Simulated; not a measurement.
# Barriers and T(E) in SiC/MoS2/Cd, part 2 of 2

Is SiC/MoS2/Cd a contact for electrons or for holes? The semiconductor is SiC zinc blende(111), undoped, with its far face capped by hydrogen, and the metal is Cd hcp(0001), with MoS2 3R layers between them (two layers in the relaxed core). After relaxation the nearest pair at the metal is Cd–S at 2.92 Å, along the normal. The common net has a side of 3.097 Å, which strains the semiconductor by +0.0 %, the layer between by -2.3 % and the metal by +2.2 %, against typed lattice constants near PBE's. The first steps treat the bulk crystals alone.

PBE+D3(BJ) DFT, plane waves, PAW files (the session's first sound run).

So far, transmission at the Fermi level (a spin, zone mean): step 5 (T(E) from the semiconductor into the metal, atomic planes …) 6.8e-4. Also channels of the lower lead: step 5 0.0278.

## (6) The contact's transmission, atomic planes in the barrier 6, gap between the electrodes 14.43 Å

System of this step: SiC/MoS2/Cd. The cell holds 33 atoms: 7 C, 7 Si, 4 S, 2 Mo, 12 Cd and 1 H. Its edges and angles: a = 3.097 Å, b = 3.097 Å, c = 73.185 Å, α = 90.0°, β = 90.0°, γ = 120.0°. Regions: left electrode, 14 atoms (7 C and 7 Si); barrier, 6 atoms (4 S and 2 Mo); right electrode, 12 atoms (12 Cd). Vacuum lies along c.

A thicker layer between them.

input.yaml

```yaml
crystal:
  lattice:
    - [3.097, 0.0, 0.0]
    - [-1.5485, 2.6820806755, 0.0]
    - [0.0, 0.0, 73.1849050584]
  atoms:
    - { symbol: C, position: [0.66666667, 0.33333333, 0.1106785613] }
    - { symbol: Si, position: [0.0, 0.0, 0.1191861686] }
    - { symbol: C, position: [0.0, 0.0, 0.1449391273] }
    - { symbol: Si, position: [0.33333333, 0.66666667, 0.1534467345] }
    - { symbol: C, position: [0.33333333, 0.66666667, 0.1791996932] }
    - { symbol: Si, position: [0.66666667, 0.33333333, 0.1877073005] }
    - { symbol: C, position: [0.66666667, 0.33333333, 0.2134602592] }
    - { symbol: Si, position: [0.0, 0.0, 0.2219678664] }
[... 21 atom lines left out ...]
    - { symbol: Cd, position: [0.33333333, 0.66666667, 0.8350328843] }
    - { symbol: Cd, position: [0.66666667, 0.33333333, 0.8696923725] }
    - { symbol: Cd, position: [0.33333333, 0.66666667, 0.9043518606] }
    - { symbol: H, position: [0.66666667, 0.33333333, 0.0956481394] }
kpoints:
  mp_grid: { grid: [12, 12, 1] }
scf:
  occupations: { method: fermi_dirac, width: 0.1 }
  max_iter: 150
hamiltonian:
  xc: pbe
efield:
  axis: 3
  dipole_correction: true
output:
  transmission:
    kmesh: [18, 18]
    e_range: [-2.5, 2.5]
    de: 0.05
    leads: [[5, 7], [26, 28]]
  dos: { projected: true, e_range: [-6, 5], de: 0.05 }
  write_potential: true
  write_density: true
  volumetric_format: npy
```

The run is started by

```
$ dft run input.yaml --threads 4 --pin off --max-ram 16384MiB --backend cpu --events-out ev --progress --plain --runs-dir out
```

Run time: 1.9 min. Hardware: 4 threads of Intel Xeon 6975P-C (Granite Rapids), shared host; peak memory 4.4 GiB.

This step gave:

```yaml
free_energy: -118803.2512 eV
fermi_energy: 10.53 eV
transmission_at_the_fermi_level_a_spin_zone_mean: 4.12e-6
channels_of_the_upper_lead: 0.8364
potential_step_in_the_lower_lead: 137.2 meV
potential_step_in_the_upper_lead: 21.6 meV
```

One spin. Transmission, zone mean against energy, zero at the Fermi level:

energy (eV), transmission, zone mean and a bar:
```
    -2.50      0.037 ########
    -2.35      0.065 ##############
    -2.30      0.091 ####################
    -2.15      0.004 #
    -2.00      0.001 
    -1.80      0.000 
    -1.65      0.000 
    -1.45      0.000 
    -1.30      0.000 
    -1.10      0.000 
    -0.95      0.000 
    -0.80      0.000 
    -0.60      0.000 
    -0.45      0.000 
    -0.25      0.000 
    -0.10      0.000 
     0.00      0.000 
     0.10      0.000 
     0.25      0.000 
     0.45      0.000 
     0.60      0.002 
     0.80      0.001 
     0.95      0.002 
     1.10      0.012 ###
     1.30      0.043 #########
     1.45      0.077 #################
     1.65      0.140 ##############################
     1.80      0.112 ########################
     1.90      0.113 ########################
     2.00      0.078 #################
     2.05      0.093 ####################
     2.15      0.076 ################
     2.30      0.123 ##########################
     2.35      0.119 ##########################
     2.50      0.055 ############
```

One spin. Table of open channels, zone mean by energy, zero at the Fermi level:

```
energy (eV)  lower lead  upper lead
      -2.50        1.03       0.944
      -2.35       0.806       0.944
      -2.25       0.713       0.926
      -2.10       0.583       0.907
      -1.95       0.435       0.981
      -1.80       0.324       0.963
      -1.70       0.194       0.963
      -1.55       0.102       0.870
      -1.40           0       0.873
      -1.30           0       0.910
      -1.15           0       0.855
      -1.00           0       0.873
      -0.90           0       0.812
      -0.75           0       0.849
      -0.60           0       0.830
      -0.45           0       0.867
      -0.35           0       0.867
      -0.20           0       0.948
      -0.05     0.00926       0.948
       0.00      0.0278       0.836
       0.05      0.0278       0.966
       0.20      0.0648        1.04
       0.35       0.120        1.06
       0.45       0.120        1.03
       0.60       0.139        1.16
       0.75       0.176        1.27
       0.90       0.213        1.32
       1.00       0.269        1.41
       1.15       0.306        1.45
       1.30       0.343        1.39
       1.40       0.343        1.43
       1.55       0.472        1.47
       1.70       0.528        1.43
       1.80       0.528        1.43
       1.95       0.602        1.50
       2.10       0.602        1.52
       2.25       0.676        1.56
       2.35        0.75        1.56
       2.50       0.861        1.58
```

Transmission over k1 and k2. At 0.0000 eV from the Fermi level.

Values in units of 1e-4, 12 rows by 16 columns, each cell a mean:
```
0.0 0.3 0.0 0.0 0.0 0.0 0.0 0.0 0.3 0.0 0.0 0.0 0.0 0.0 0.0 0.0
0.0 0.0 0.0 0.0 0.0 0.0 0.0 0.0 0.0 0.0 0.0 0.0 0.0 0.0 0.0 0.0
0.0 0.0 0.0 0.0 0.0 0.0 0.0 0.0 0.0 0.0 0.0 0.0 0.0 0.0 0.0 0.0
0.0 0.0 0.0 0.0 0.0 0.0 0.0 0.0 0.0 0.0 0.0 0.0 0.0 0.0 0.0 0.0
0.0 0.0 0.0 0.0 0.0 0.0 0.0 0.0 0.0 0.0 0.0 0.0 0.0 0.0 0.0 0.0
2.0 0.3 0.0 0.0 0.0 0.0 0.0 0.0 0.0 0.0 0.0 0.0 0.0 0.0 0.0 0.3
0.0 0.0 0.0 0.0 0.0 0.0 0.0 0.0 0.0 0.0 0.0 0.0 0.0 0.0 0.0 0.0
0.0 0.0 0.0 0.0 0.0 0.0 0.0 0.0 0.0 0.0 0.0 0.0 0.0 0.0 0.0 0.0
0.0 0.0 0.0 0.0 0.0 0.0 0.0 0.0 0.0 0.0 0.0 0.0 0.0 0.0 0.0 0.0
0.0 0.0 0.0 0.0 0.0 0.0 0.0 0.0 0.0 0.0 0.0 0.0 0.0 0.0 0.0 0.0
0.0 0.0 0.0 0.0 0.0 0.0 0.0 0.0 0.2 0.0 0.0 0.0 0.0 0.0 0.0 0.2
2.0 0.0 0.0 0.0 0.0 0.0 0.0 0.0 2.1 0.0 0.0 0.0 0.0 0.0 0.0 0.2
```
Columns: k1 (b1) from -0.5 to 0.444; rows upwards: k2 (b2) from -0.5 to 0.444.

Projected DOS an atom over height of the atomic layer and energy from the Fermi level. Layers: H C Si C Si C Si C Si C Si C Si C Si S Mo S S Mo S Cd Cd Cd Cd Cd Cd Cd Cd Cd Cd Cd Cd; projections on atoms miss part of the total, and the computed bands can run out at the top of the range; a column is the mean of 3 neighbouring layers, the last of those left over.

Ten even steps from '0' (0.00 states/eV) to '9' (1.40 states/eV), each cell a mean:
```
11112000000
11212000000
11213200000
11213120000
11112240000
00101540000
00001570000
00001691111
00001751111
00001310111
00000200000
00000001000
00000011111
11000131111
12110561111
24230341111
24241561111
24342561111
24343541111
24343671111
22233451111
22233341110
```
Columns: height of the atomic layer (Å) from 7.94 to 63.6 (not evenly spaced); rows upwards: energy from the Fermi level (eV) from -6 to 5.

The semiconductor's channels close between -1.45 and -0.10 eV. In the worse lead the potential repeats within 137 meV, which the program flags as too much for a lead, so a field runs through the lead, as a polar stacking gives, or the lead is short. At one or more of this run's solves the program warned of density in the dipole ramp over its bound, where dipole, forces and levels can be off.

## (7) The contact's transmission, atomic planes in the barrier 9, gap between the electrodes 20.46 Å

System of this step: SiC/MoS2/Cd. The cell holds 36 atoms: 7 C, 7 Si, 6 S, 3 Mo, 12 Cd and 1 H. Cell: a = 3.097 Å, b = 3.097 Å, c = 79.222 Å, α = 90.0°, β = 90.0°, γ = 120.0°. Regions: left electrode, 14 atoms (7 C and 7 Si); barrier, 9 atoms (6 S and 3 Mo); right electrode, 12 atoms (12 Cd). Vacuum lies along c.

input.yaml

```yaml
crystal:
  lattice:
    - [3.097, 0.0, 0.0]
    - [-1.5485, 2.6820806755, 0.0]
    - [0.0, 0.0, 79.2223290631]
  atoms:
    - { symbol: C, position: [0.66666667, 0.33333333, 0.1022439014] }
    - { symbol: Si, position: [0.0, 0.0, 0.1101031557] }
    - { symbol: C, position: [0.0, 0.0, 0.133893517] }
    - { symbol: Si, position: [0.33333333, 0.66666667, 0.1417527713] }
    - { symbol: C, position: [0.33333333, 0.66666667, 0.1655431327] }
    - { symbol: Si, position: [0.66666667, 0.33333333, 0.173402387] }
    - { symbol: C, position: [0.66666667, 0.33333333, 0.1971927484] }
    - { symbol: Si, position: [0.0, 0.0, 0.2050520027] }
[... 24 atom lines left out ...]
    - { symbol: Cd, position: [0.0, 0.0, 0.8476047998] }
    - { symbol: Cd, position: [0.33333333, 0.66666667, 0.8796229363] }
    - { symbol: Cd, position: [0.0, 0.0, 0.9116410729] }
    - { symbol: H, position: [0.66666667, 0.33333333, 0.0883589271] }
kpoints:
  mp_grid: { grid: [12, 12, 1] }
scf:
  occupations: { method: fermi_dirac, width: 0.1 }
  max_iter: 150
hamiltonian:
  xc: pbe
efield:
  axis: 3
  dipole_correction: true
output:
  transmission:
    kmesh: [18, 18]
    e_range: [-2.5, 2.5]
    de: 0.05
    leads: [[5, 7], [29, 31]]
  dos: { projected: true, e_range: [-6, 5], de: 0.05 }
  write_potential: true
  write_density: true
  volumetric_format: npy
```

Run time: 2.5 min. Hardware: 4 threads; peak memory 4.9 GiB.

The semiconductor's channels close between -1.45 and -0.10 eV. In the worse lead the potential repeats within 138 meV, which the program flags as too much for a lead, so a field runs through the lead, as a polar stacking gives, or the lead is short. At one or more of this run's solves the program warned of density in the dipole ramp over its bound, where dipole, forces and levels can be off.

## (8) Comparing the runs

Times are for 4 threads of Intel Xeon 6975P-C (Granite Rapids), shared host. Results by setting:

```
no.  gap between the electrodes (Å)  potential step in the lower lead (meV)     time  memory (GiB)
  1                            8.39                                   134.9  1.9 min           3.8
  2                           14.43                                   137.2  1.9 min           4.4
  3                           20.46                                   137.9  2.5 min           4.9
```

The runs together. Table of transmission, zone mean by energy, zero at the Fermi level:

```
energy (eV)     8.39    14.43    20.46
     -2.400   0.0573   0.0458   0.0399
     -2.200  0.00815   0.0122   0.0384
     -2.000  0.00111   6.6e-4   3.7e-4
     -1.800   1.1e-4   2.1e-4   7.8e-6
     -1.600   2.5e-6  4.4e-10   1.8e-7
     -1.400        0        0        0
     -1.200        0        0        0
     -1.000        0        0        0
     -0.800        0        0        0
     -0.600        0        0        0
     -0.400        0        0        0
     -0.200        0        0        0
      0.000   6.8e-4   4.1e-6   2.6e-8
      0.200  0.00403   2.1e-5   1.3e-7
      0.400   0.0127   1.3e-4   9.4e-7
      0.600   0.0466  0.00203   3.3e-5
      0.650   0.0501  0.00521   1.7e-4
      0.800   0.0348   9.8e-4   5.0e-5
      1.000   0.0252  0.00465  0.00103
      1.200   0.0846   0.0203  0.00735
      1.400    0.140   0.0427   0.0131
      1.550    0.167    0.101   0.0469
      1.600    0.160    0.136   0.0673
      1.650    0.161    0.140   0.0562
      1.800    0.122    0.112   0.0861
      1.850    0.131   0.0986    0.117
      2.000    0.215   0.0781   0.0602
      2.150    0.278   0.0756   0.0700
      2.200    0.265   0.0957   0.0952
      2.250    0.219   0.0991    0.112
      2.300    0.211    0.123   0.0457
      2.400    0.230   0.0905   0.0483
```

## (9) The first cell with another functional, cutoff 500 eV

This step: r2SCAN DFT, plane waves, PAW files; ballistic transmission by layer matching between semi-infinite leads.

System of this step: SiC/MoS2/Cd. The cell holds 30 atoms: 7 C, 7 Si, 2 S, 1 Mo, 12 Cd and 1 H. Cell: a = 3.097 Å, b = 3.097 Å, c = 67.147 Å, α = 90.0°, β = 90.0°, γ = 120.0°. Regions: left electrode, 14 atoms (7 C and 7 Si); barrier, 3 atoms (2 S and 1 Mo); right electrode, 12 atoms (12 Cd). Vacuum lies along c.

r2SCAN opens the gap somewhat, so the first cell is run again with it to see how the barriers share the change.

input.yaml

```yaml
crystal:
  lattice:
    - [3.097, 0.0, 0.0]
    - [-1.5485, 2.6820806755, 0.0]
    - [0.0, 0.0, 67.1474810537]
  atoms:
    - { symbol: C, position: [0.66666667, 0.33333333, 0.1206299905] }
    - { symbol: Si, position: [0.0, 0.0, 0.1299025413] }
    - { symbol: C, position: [0.0, 0.0, 0.1579710229] }
    - { symbol: Si, position: [0.33333333, 0.66666667, 0.1672435737] }
    - { symbol: C, position: [0.33333333, 0.66666667, 0.1953120553] }
    - { symbol: Si, position: [0.66666667, 0.33333333, 0.2045846061] }
    - { symbol: C, position: [0.66666667, 0.33333333, 0.2326530877] }
    - { symbol: Si, position: [0.0, 0.0, 0.2419256386] }
[... 18 atom lines left out ...]
    - { symbol: Cd, position: [0.66666667, 0.33333333, 0.8202002144] }
    - { symbol: Cd, position: [0.0, 0.0, 0.8579760372] }
    - { symbol: Cd, position: [0.66666667, 0.33333333, 0.8957518601] }
    - { symbol: H, position: [0.66666667, 0.33333333, 0.1042481399] }
kpoints:
  mp_grid: { grid: [12, 12, 1] }
scf:
  occupations: { method: fermi_dirac, width: 0.1 }
  max_iter: 150
hamiltonian:
  xc: r2scan
efield:
  axis: 3
  dipole_correction: true
output:
  transmission:
    kmesh: [18, 18]
    e_range: [-2.5, 2.5]
    de: 0.05
    leads: [[5, 7], [23, 25]]
  dos: { projected: true, e_range: [-6, 5], de: 0.05 }
  write_potential: true
  write_density: true
  volumetric_format: npy
```

Elapsed: 2.4 min, on 4 threads; peak memory 5.5 GiB; 9.5 min of CPU time.

This step gave:

```yaml
free_energy: -112253.8274 eV
fermi_energy: 10.41 eV
transmission_at_the_fermi_level_a_spin_zone_mean: 3.91e-4
channels_of_the_lower_lead: 0.009259
channels_of_the_upper_lead: 0.8735
potential_step_in_the_lower_lead: 136.9 meV
potential_step_in_the_upper_lead: 7.4 meV
```

One spin. Table of transmission, zone mean by energy, zero at the Fermi level:

energy (eV), transmission, zone mean and a bar:
```
   -2.400      0.010 #
   -2.200      0.001 
   -2.000      0.000 
   -1.800      0.000 
   -1.600      0.000 
   -1.400      0.000 
   -1.200      0.000 
   -1.000      0.000 
   -0.800      0.000 
   -0.600      0.000 
   -0.400      0.000 
   -0.200      0.000 
    0.000      0.000 
    0.200      0.004 
    0.400      0.011 #
    0.600      0.039 ####
    0.800      0.034 ###
    1.000      0.025 ##
    1.200      0.079 ########
    1.400      0.106 ##########
    1.600      0.179 #################
    1.800      0.150 ##############
    2.000      0.172 ################
    2.200      0.288 ###########################
    2.250      0.314 ##############################
    2.400      0.217 #####################
```

One spin. Table of open channels, zone mean by energy, zero at the Fermi level:

```
energy (eV)  lower lead  upper lead
     -2.400       0.472       0.944
     -2.200       0.306       0.907
     -2.000       0.157       0.972
     -1.800     0.00309       0.963
     -1.600           0       0.870
     -1.400           0       0.873
     -1.200           0       0.855
     -1.000           0       0.781
     -0.800           0       0.849
     -0.600           0       0.830
     -0.400           0       0.867
     -0.200           0       0.799
      0.000     0.00926       0.873
      0.200      0.0648       0.948
      0.400       0.120        1.03
      0.600       0.139        1.16
      0.800       0.176        1.29
      1.000       0.231        1.32
      1.200       0.306        1.39
      1.400       0.343        1.39
      1.600       0.398        1.42
      1.800       0.528        1.50
      2.000       0.565        1.50
      2.200       0.602        1.58
      2.400       0.713        1.56
```

Transmission over k1 and k2. At 0.0000 eV from the Fermi level.

Ten even steps from '_' (0.00 × 1e-2) to '@' (4.22 × 1e-2):
```
____________________________________
____________________________________
____________________________________
____________________________________
____________________________________
____________________________________
____________________________________
____________________________________
@@__________________________________
____________________________________
____________________________________
____________________________________
____________________________________
____________________________________
____________________________________
____________________________________
____________________________________
@@________________@@________________
```
Columns: k1 (b1) from -0.5 to 0.444; rows upwards: k2 (b2) from -0.5 to 0.444.

Projected DOS an atom over height of the atomic layer and energy from the Fermi level. Layers: H C Si C Si C Si C Si C Si C Si C Si S Mo S Cd Cd Cd Cd Cd Cd Cd Cd Cd Cd Cd Cd; projections on atoms miss part of the total, and the computed bands can run out at the top of the range; a column is the mean of 2 neighbouring layers, the last of those left over.

Ten even steps from '_' (0.00 states/eV) to '@' (1.23 states/eV), each cell a mean:
```
..::....::::::..______________
..::::::::::::::______________
..::::::::..--==..____________
......::::..::::..____________
..............::::____________
____......__..::**____________
__________....::##..........__
______________..@@............
______________--@@............
______________::==............
______________..==____________
________________..____________
__________________......__....
________________..............
....::....______==............
::::----::..__..**............
::==--------....**..........::
::====--====::::##............
::++--======----**............
::==--==--======**............
::--==========--##............
::::--::::--==--++............
```
Columns: height of the atomic layer (Å) from 7.55 to 58.9 (not evenly spaced); rows upwards: energy from the Fermi level (eV) from -6 to 5.

The semiconductor's channels close between -1.80 and -0.10 eV. In the worse lead the potential repeats within 137 meV, which the program flags as too much for a lead, so a field runs through the lead, as a polar stacking gives, or the lead is short. At one or more of this run's solves the program warned of density in the dipole ramp over its bound, where dipole, forces and levels can be off.

## (10) A check of the settings

This step: PBE DFT, plane waves, PAW files; ballistic transmission by layer matching between semi-infinite leads; changed: kpoints.mp_grid.kspacing = 0.3.

The setting was drawn as a possible misstep, on purpose. Where the input is shown as a difference, that is against the step before, not the twin.

Changes to input.yaml since step 9:

```diff
@@ -37,3 +37,3 @@
 kpoints:
-  mp_grid: { grid: [12, 12, 1] }
+  mp_grid: { grid: [12, 12, 1], kspacing: 0.3 }
 scf:
@@ -42,3 +42,3 @@
 hamiltonian:
-  xc: r2scan
+  xc: pbe
 efield:
```

It took 0.05 s on 4 threads; peak memory 0.11 GiB.

The program refused the input before any cycle.

The program's message: “Error: invalid value for `kpoints.mp_grid.kspacing`: mutually exclusive with `grid` — set one or the other”

The change that led to it: kpoints.mp_grid.kspacing = 0.3.

## (11) Results

```yaml
valence_edge_of_the_semiconductor_lead_against_the_fermi_level_3_planes: -1.45 eV
conduction_edge_of_the_semiconductor_lead_against_the_fermi_level_3_planes: -0.10 eV
valence_edge_of_the_semiconductor_lead_against_the_fermi_level_6_planes: -1.45 eV
conduction_edge_of_the_semiconductor_lead_against_the_fermi_level_6_planes: -0.10 eV
valence_edge_of_the_semiconductor_lead_against_the_fermi_level_9_planes: -1.45 eV
conduction_edge_of_the_semiconductor_lead_against_the_fermi_level_9_planes: -0.10 eV
valence_edge_of_the_semiconductor_lead_against_the_fermi_level_r2scan: -1.80 eV
conduction_edge_of_the_semiconductor_lead_against_the_fermi_level_r2scan: -0.10 eV
```

The metal's Fermi level lies at the conduction edge of the semiconductor (edges at -1.45 and -0.10 eV), so no Schottky barrier is left for electrons in the semiconductor, and the layer between limits the current. The edges are read from the typed mesh and energy grid, to 0.05 eV at best; the semiconductor's potential still steps by 135 meV a period, so they depend on where the lead is cut. Adding 6 atomic planes to the layer under the metal moves the conduction edge by +0.00 eV, about one grid step or less. r2SCAN moves the edges to -1.80 and -0.10 eV, 1.70 eV apart on the grid against 1.35 eV. The semiconductor is undoped and only a few nanometres thick, with its far face capped by hydrogen. A semilocal functional narrows gaps, and the two barriers add up to the gap, so their sum is too small. No spin-orbit coupling, phonons, disorder or image charges enter; the interfaces are ordered, one cell wide and lattice-matched by strain. Semilocal gaps are too small, which can bring a band edge of the barrier nearer to the Fermi level than it is.

[Logs are printed without paths, hosts, clocks, repeated set-up lines and the standing remarks that a program may print on its own settings, such as how far it seeks lower states.]

[Hosts, paths, dates, database ids (printed as entryN), source tags and the programs' standing remarks are cut or masked in the printed files.]
